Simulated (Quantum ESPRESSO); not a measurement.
# Al3GaAs4 (alloy, x = 0.25, one random ordering in a cell of 16 atoms, cell built by hand): band edges, effective masses and transport, part 6 of 7

Wanted: the gap, valleys, effective masses and constant-relaxation-time transport of Al3GaAs4 (alloy, x = 0.25, one random ordering in a cell of 16 atoms, cell built by hand).

Quantum ESPRESSO 7.5; DFT PBEsol, scalar-relativistic, plane waves, GBRV ultrasoft pseudopotentials.

So far, gap on the ground-state mesh (eV): step 2 (a first look on a coarse mesh) 1.08; step 3 (relaxing the structure) 1.06. The relaxed cell has a, b, c = 4.016, 8.026, 11.335 Å (conventional setting).

The structure was built from a prototype and need not be the compound's stable phase.

## Step 7: Effective masses

The curvature is taken from levels at small steps around each extremum, in 13 directions and at two step lengths.

File bands.in:

```
 &control
  verbosity = 'high'
    calculation='bands',
    prefix='x',
    outdir='./tmp',
    pseudo_dir='./pseudo',
 /
 &system
  nbnd = 38
    ibrav=0,
    nat=8,
    ntyp=3,
    ecutwfc=45.0,
    ecutrho=270.0,
    occupations='fixed',
 /
 &electrons
  diago_full_acc = .true.
  diago_thr_init = 1.0d-9
    conv_thr=1.0d-12,
    mixing_beta=0.7,
    electron_maxstep=100,
 /
ATOMIC_SPECIES
 Ga     69.7230  Ga.upf
 Al     26.9815  Al.upf
 As     74.9216  As.upf
CELL_PARAMETERS angstrom
     4.016329037    0.000000000    0.000000000
     0.000000000    4.013099232    5.667697450
     0.000000000   -4.013099232    5.667697450
ATOMIC_POSITIONS crystal
 Ga     0.000000000   0.000072043   0.000072043
 Al     0.500000000   0.499495421   0.000447937
 Al     0.000000000   0.499793026   0.499793026
 Al     0.500000000   0.000447937   0.499495421
 As     0.000000000   0.375441329   0.874894706
 As     0.500000000   0.874758951   0.874758951
 As     0.000000000   0.874894706   0.375441329
 As     0.500000000   0.375096588   0.375096588
K_POINTS crystal
 159
   0.000000000  0.000000000  0.000000000 1
   0.005113749  0.000000000  0.000000000 1
   0.000000000  0.005109637 -0.005109637 1
   0.000000000  0.007216337  0.007216337 1
   0.003615967  0.003613059 -0.003613059 1
   0.003615967 -0.003613059  0.003613059 1
   0.003615967  0.005102720  0.005102720 1
   0.003615967 -0.005102720 -0.005102720 1
      [... 151 more points cut here ...]
```

Started as:

```bash
$ OMP_NUM_THREADS=1 mpirun -n 4 pw.x -nk 4 -in bands.in > bands.out
```

What it wrote:

```text
[banner, memory and clock lines left out]
Program PWSCF v.7.5

     Atomic positions and unit cell read from directory:
     ./tmp/x.save/

     Message from routine setup:
     using ibrav=0 with symmetry is DISCOURAGED, use correct ibrav instead

     G-vector sticks info

     bravais-lattice index     =            0
     lattice parameter (alat)  =       7.5898  a.u.
     unit-cell volume          =    1232.9414 (a.u.)^3
     number of atoms/cell      =            8
     number of atomic types    =            3
     number of electrons       =        48.00
     number of Kohn-Sham states=           38
     kinetic-energy cutoff     =      45.0000  Ry
     charge density cutoff     =     270.0000  Ry
     Exchange-correlation= SLA  PW   PSX  PSC
                           (   1   4  10   8   0   0   0)

     celldm(1)=   7.589762  celldm(2)=   0.000000  celldm(3)=   0.000000
     celldm(4)=   0.000000  celldm(5)=   0.000000  celldm(6)=   0.000000

     crystal axes: (cart. coord. in units of alat)
               a(1) = (   1.000000   0.000000   0.000000 )
               a(2) = (   0.000000   0.999196   1.411164 )
               a(3) = (   0.000000  -0.999196   1.411164 )

     reciprocal axes: (cart. coord. in units 2 pi/alat)
               b(1) = (  1.000000  0.000000 -0.000000 )
               b(2) = ( -0.000000  0.500402  0.354318 )
               b(3) = (  0.000000 -0.500402  0.354318 )

     PseudoPot. # 1 for Ga read from file:
     ./pseudo/Ga.upf
     Pseudo is Ultrasoft + core correction, Zval = 19.0
     Using radial grid of  871 points,  6 beta functions with:
                l(1) =   0
                l(2) =   0
                l(3) =   1
                l(4) =   1
                l(5) =   2
                l(6) =   2
     Q(r) pseudized with  8 coefficients,  rinner =    1.250   1.250   1.250
                                                       1.250   1.250

     PseudoPot. # 2 for Al read from file:
     ./pseudo/Al.upf
     Pseudo is Ultrasoft + core correction, Zval =  3.0
     Using radial grid of  893 points,  3 beta functions with:
                l(1) =   0
                l(2) =   1
                l(3) =   2
     Q(r) pseudized with  8 coefficients,  rinner =    0.900   0.900   0.900
                                                       0.900   0.900

     PseudoPot. # 3 for As read from file:
     ./pseudo/As.upf
     Pseudo is Ultrasoft + core correction, Zval =  5.0
     Using radial grid of  875 points,  6 beta functions with:
                l(1) =   0
                l(2) =   0
                l(3) =   1
                l(4) =   1
                l(5) =   2
                l(6) =   2
     Q(r) pseudized with  8 coefficients,  rinner =    1.300   1.300   1.300
                                                       1.300   1.300

     atomic species   valence    mass     pseudopotential
     Ga               19.00    69.72300     Ga( 1.00)
     Al                3.00    26.98150     Al( 1.00)
     As                5.00    74.92160     As( 1.00)

      4 Sym. Ops. (no inversion) found

   Cartesian axes

     site n.     atom                  positions (alat units)
         1        Ga     tau(   1) = (   0.0000000  -0.0000000   0.0002033  )
         2        Al     tau(   2) = (   0.5000000   0.4986462   0.7055019  )
         3        Al     tau(   3) = (   0.0000000   0.0000000   1.4105795  )
         4        Al     tau(   4) = (   0.5000000  -0.4986462   0.7055019  )
         5        As     tau(   5) = (   0.0000000  -0.4990517   1.7644287  )
         6        As     tau(   6) = (   0.5000000   0.0000000   2.4688560  )
         7        As     tau(   7) = (   0.0000000   0.4990517   1.7644287  )
         8        As     tau(   8) = (   0.5000000   0.0000000   1.0586453  )

   Crystallographic axes

     site n.     atom                  positions (cryst. coord.)
         1        Ga     tau(   1) = (  0.0000000  0.0000720  0.0000720  )
         2        Al     tau(   2) = (  0.5000000  0.4994954  0.0004479  )
         3        Al     tau(   3) = (  0.0000000  0.4997930  0.4997930  )
         4        Al     tau(   4) = (  0.5000000  0.0004479  0.4994954  )
         5        As     tau(   5) = (  0.0000000  0.3754413  0.8748947  )
         6        As     tau(   6) = (  0.5000000  0.8747590  0.8747590  )
         7        As     tau(   7) = (  0.0000000  0.8748947  0.3754413  )
         8        As     tau(   8) = (  0.5000000  0.3750966  0.3750966  )

     number of k points=   159
                       cart. coord. in units 2pi/alat
        k(    1) = (   0.0000000   0.0000000   0.0000000), wk =   0.0125786
        k(    2) = (   0.0051137   0.0000000   0.0000000), wk =   0.0125786
        k(    3) = (   0.0000000   0.0051137   0.0000000), wk =   0.0125786
        k(    4) = (   0.0000000   0.0000000   0.0051137), wk =   0.0125786
        k(    5) = (   0.0036160   0.0036160   0.0000000), wk =   0.0125786
        k(    6) = (   0.0036160  -0.0036160  -0.0000000), wk =   0.0125786
        [...]

                       cryst. coord.
        k(    1) = (   0.0000000   0.0000000   0.0000000), wk =   0.0125786
        k(    2) = (   0.0051137   0.0000000   0.0000000), wk =   0.0125786
        k(    3) = (   0.0000000   0.0051096  -0.0051096), wk =   0.0125786
        k(    4) = (   0.0000000   0.0072163   0.0072163), wk =   0.0125786
        k(    5) = (   0.0036160   0.0036131  -0.0036131), wk =   0.0125786
        k(    6) = (   0.0036160  -0.0036131   0.0036131), wk =   0.0125786
        [...]

     Dense  grid:    92381 G-vectors     FFT dimensions: (  40,  72,  72)

     Smooth grid:    50305 G-vectors     FFT dimensions: (  36,  60,  60)

     Dynamical RAM for                 wfc:       3.64 MB

     Dynamical RAM for     wfc (w. buffer):       3.64 MB

     Dynamical RAM for           str. fact:       4.23 MB

     Dynamical RAM for           local pot:       0.00 MB

     Dynamical RAM for          nlocal pot:      11.22 MB

     Dynamical RAM for                qrad:       3.96 MB

     Dynamical RAM for          rho,v,vnew:       8.97 MB

     Dynamical RAM for           G-vectors:       5.67 MB

     Dynamical RAM for          h,s,v(r/c):       0.26 MB

     Dynamical RAM for          <psi|beta>:       0.07 MB

     Dynamical RAM for                 psi:       7.29 MB

     Dynamical RAM for                hpsi:       7.29 MB

     Dynamical RAM for                spsi:       7.29 MB

     Dynamical RAM for      wfcinit/wfcrot:       7.32 MB

     Dynamical RAM for           addusdens:      68.01 MB

     The potential is recalculated from file :
     ./tmp/x.save/charge-density

     Starting wfcs are   40 randomized atomic wfcs

     Band Structure Calculation
     Davidson diagonalization with overlap

     Computing kpt #:     1  of    40 on this pool

     Computing kpt #:     2  of    40 on this pool

     Computing kpt #:     3  of    40 on this pool

     Computing kpt #:     4  of    40 on this pool

     Computing kpt #:     5  of    40 on this pool

     Computing kpt #:     6  of    40 on this pool

     Computing kpt #:     7  of    40 on this pool

     Computing kpt #:     8  of    40 on this pool

     Computing kpt #:     9  of    40 on this pool

     Computing kpt #:    10  of    40 on this pool

     Computing kpt #:    11  of    40 on this pool

     Computing kpt #:    12  of    40 on this pool

     Computing kpt #:    13  of    40 on this pool

     Computing kpt #:    14  of    40 on this pool

     Computing kpt #:    15  of    40 on this pool

     Computing kpt #:    16  of    40 on this pool

[...]
Computing kpt #:    33  of    40 on this pool

     Computing kpt #:    34  of    40 on this pool

     Computing kpt #:    35  of    40 on this pool

     Computing kpt #:    36  of    40 on this pool

     Computing kpt #:    37  of    40 on this pool

     Computing kpt #:    38  of    40 on this pool

     Computing kpt #:    39  of    40 on this pool

     Computing kpt #:    40  of    40 on this pool

     ethr =  1.00E-09,  avg # of iterations = 65.4

     End of band structure calculation

          k = 0.0000 0.0000 0.0000 (  6275 PWs)   bands (ev):

   -88.5412 -88.5408 -88.5396  -9.1770  -9.1558  -9.1213  -9.0766  -9.0661
    -6.7902  -5.3346  -5.2274  -4.6880  -0.8902  -0.4039  -0.2998   2.9764
     2.9866   4.3589   4.3717   4.3900   4.4075   5.2870   5.2917   5.2923
     6.3540   6.6428   7.1463   7.2810   7.4383   9.3857   9.3866   9.3930
     9.8262   9.8291   9.9404   9.9863  12.8508  12.9030

          k = 0.0051 0.0000 0.0000 (  6273 PWs)   bands (ev):

   -88.5412 -88.5407 -88.5396  -9.1770  -9.1558  -9.1213  -9.0766  -9.0661
    -6.7901  -5.3345  -5.2273  -4.6879  -0.8901  -0.4037  -0.2996   2.9752
     2.9867   4.3570   4.3715   4.3878   4.4073   5.2861   5.2892   5.2917
     6.3569   6.6441   7.1484   7.2828   7.4394   9.3856   9.3874   9.3932
     9.8255   9.8298   9.9397   9.9871  12.8519  12.9041

          k = 0.0000 0.0051 0.0000 (  6267 PWs)   bands (ev):

   -88.5412 -88.5407 -88.5396  -9.1770  -9.1558  -9.1213  -9.0766  -9.0661
    -6.7901  -5.3349  -5.2276  -4.6879  -0.8897  -0.4033  -0.2995   2.9766
     2.9854   4.3587   4.3712   4.3899   4.4071   5.2862   5.2886   5.2922
     6.3562   6.6438   7.1479   7.2817   7.4393   9.3859   9.3874   9.3929
     9.8267   9.8288   9.9409   9.9860  12.8512  12.9034

          k = 0.0000 0.0000 0.0051 (  6269 PWs)   bands (ev):

   -88.5412 -88.5407 -88.5396  -9.1770  -9.1558  -9.1213  -9.0766  -9.0661
    -6.7901  -5.3347  -5.2275  -4.6884  -0.8897  -0.4035  -0.2992   2.9766
     2.9868   4.3588   4.3704   4.3900   4.4060   5.2841   5.2912   5.2917
     6.3560   6.6435   7.1482   7.2822   7.4387   9.3858   9.3865   9.3938
     9.8266   9.8288   9.9408   9.9860  12.8516  12.9038

     [... levels at further points cut ...]
          k = 0.0111-0.0111-0.0111 (  6246 PWs)   bands (ev):

   -88.5412 -88.5406 -88.5395  -9.1770  -9.1558  -9.1213  -9.0765  -9.0661
    -6.7877  -5.3354  -5.2280  -4.6900  -0.8854  -0.3988  -0.2952   2.9724
     2.9826   4.3460   4.3615   4.3805   4.4010   5.2436   5.2841   5.2879
     6.3865   6.6562   7.1713   7.2981   7.4506   9.3849   9.3912   9.4018
     9.8247   9.8312   9.9413   9.9873  12.8617  12.9146

     XML data file, pseudopotentials, collected wavefunctions
```

Elapsed: 3.7 min, on 4 MPI ranks of Arm Neoverse V2, shared host; peak memory 0.14 GiB.

Numbers from this step:

```
gap                             : 1.062 eV
least direct gap at the extrema : 1.062 eV
```

Principal masses from central differences at 0.008 and 0.03 1/Å; none where several bands meet, where no mass tensor could be fitted or where the gap at the point is too small for a parabola; 0.04 and 0.08 1/Å away from Γ, extrapolated to zero step, since the plane-wave count jumps with k. Band extrema:

| band | point | k1 | k2 | k3 | valleys in the zone | degeneracy | E - E_VBM (eV) | direct gap there (eV) | m1 (m_e) | m2 (m_e) | m3 (m_e) | DOS mass of one valley (m_e) | conductivity mass (m_e) | non-parabolicity (1/eV) |
| --- | --- | --- | --- | --- | --- | --- | --- | --- | --- | --- | --- | --- | --- | --- |
| conduction | Γ | 0 | 0 | 0 | 1 | 1 | 1.062 | 1.062 | 0.0837 | 0.107 | 0.118 | 0.102 | 0.101 | 1.5 |
| conduction | T | -0.5 | 0.5 | 0.5 | 1 | 1 | 1.26 | 2.135 | 0.168 | 0.232 | 0.965 | 0.335 | 0.266 | - |
| valence | Γ | 0 | 0 | 0 | 1 | 2 | 0 | 1.062 | - | - | - | - | - | - |

Cartesian directions of the cell. Directional masses, by row:

| band | point | branch from the edge | offset from the edge (eV) | m along 100 (m_e) | m along 010 (m_e) | m along 001 (m_e) | m along 110 (m_e) | m along 101 (m_e) | m along 011 (m_e) | m along 111 (m_e) |
| --- | --- | --- | --- | --- | --- | --- | --- | --- | --- | --- |
| conduction | Γ | 1 | 0 | 0.0838 | 0.107 | 0.118 | 0.0939 | 0.0979 | 0.112 | 0.101 |
| conduction | T | 1 | 0 | 0.849 | 0.228 | 0.166 | 0.376 | 0.289 | 0.193 | 0.271 |
| conduction | T | 2 | 0.0699 | 0.196 | 0.364 | 0.231 | 0.256 | 0.203 | 0.283 | 0.243 |
| conduction | T | 3 | 0.0818 | 0.426 | 0.17 | 0.233 | 0.234 | 0.31 | 0.196 | 0.234 |
| valence | Γ | 1 | 0 | 0.383 | 3.91 | 0.436 | 0.3 | 0.275 | 0.787 | 0.313 |
| valence | Γ | 2 | 6.00e-4 | 0.0956 | 0.0787 | 0.44 | 0.101 | 0.287 | 0.18 | 0.188 |
| valence | Γ | 3 | 0.0053 | 0.256 | 0.29 | 0.0843 | 0.29 | 0.104 | 0.104 | 0.124 |

The band alignment (eV, zero at the valence-band maximum):

```csv
,energy (eV)
conduction Γ,1.06
conduction T,1.26
conduction T,1.33
conduction T,1.34
valence Γ,0.00
valence Γ,0.00
valence Γ,-0.01
```

The refined gap is 1.062 eV, within a few meV of the value on the ground-state mesh.

(Part 6 of 7 ends here.)

[Launcher and loader lines and one remark on files are left out of these logs.]

[Logs are printed without paths, hosts, clocks, repeated set-up lines and the standing remarks that a program may print on its own settings, such as how far it seeks lower states.]

[Hosts, paths, dates, database ids (printed as entryN), source tags and the programs' standing remarks are cut or masked in the printed files.]
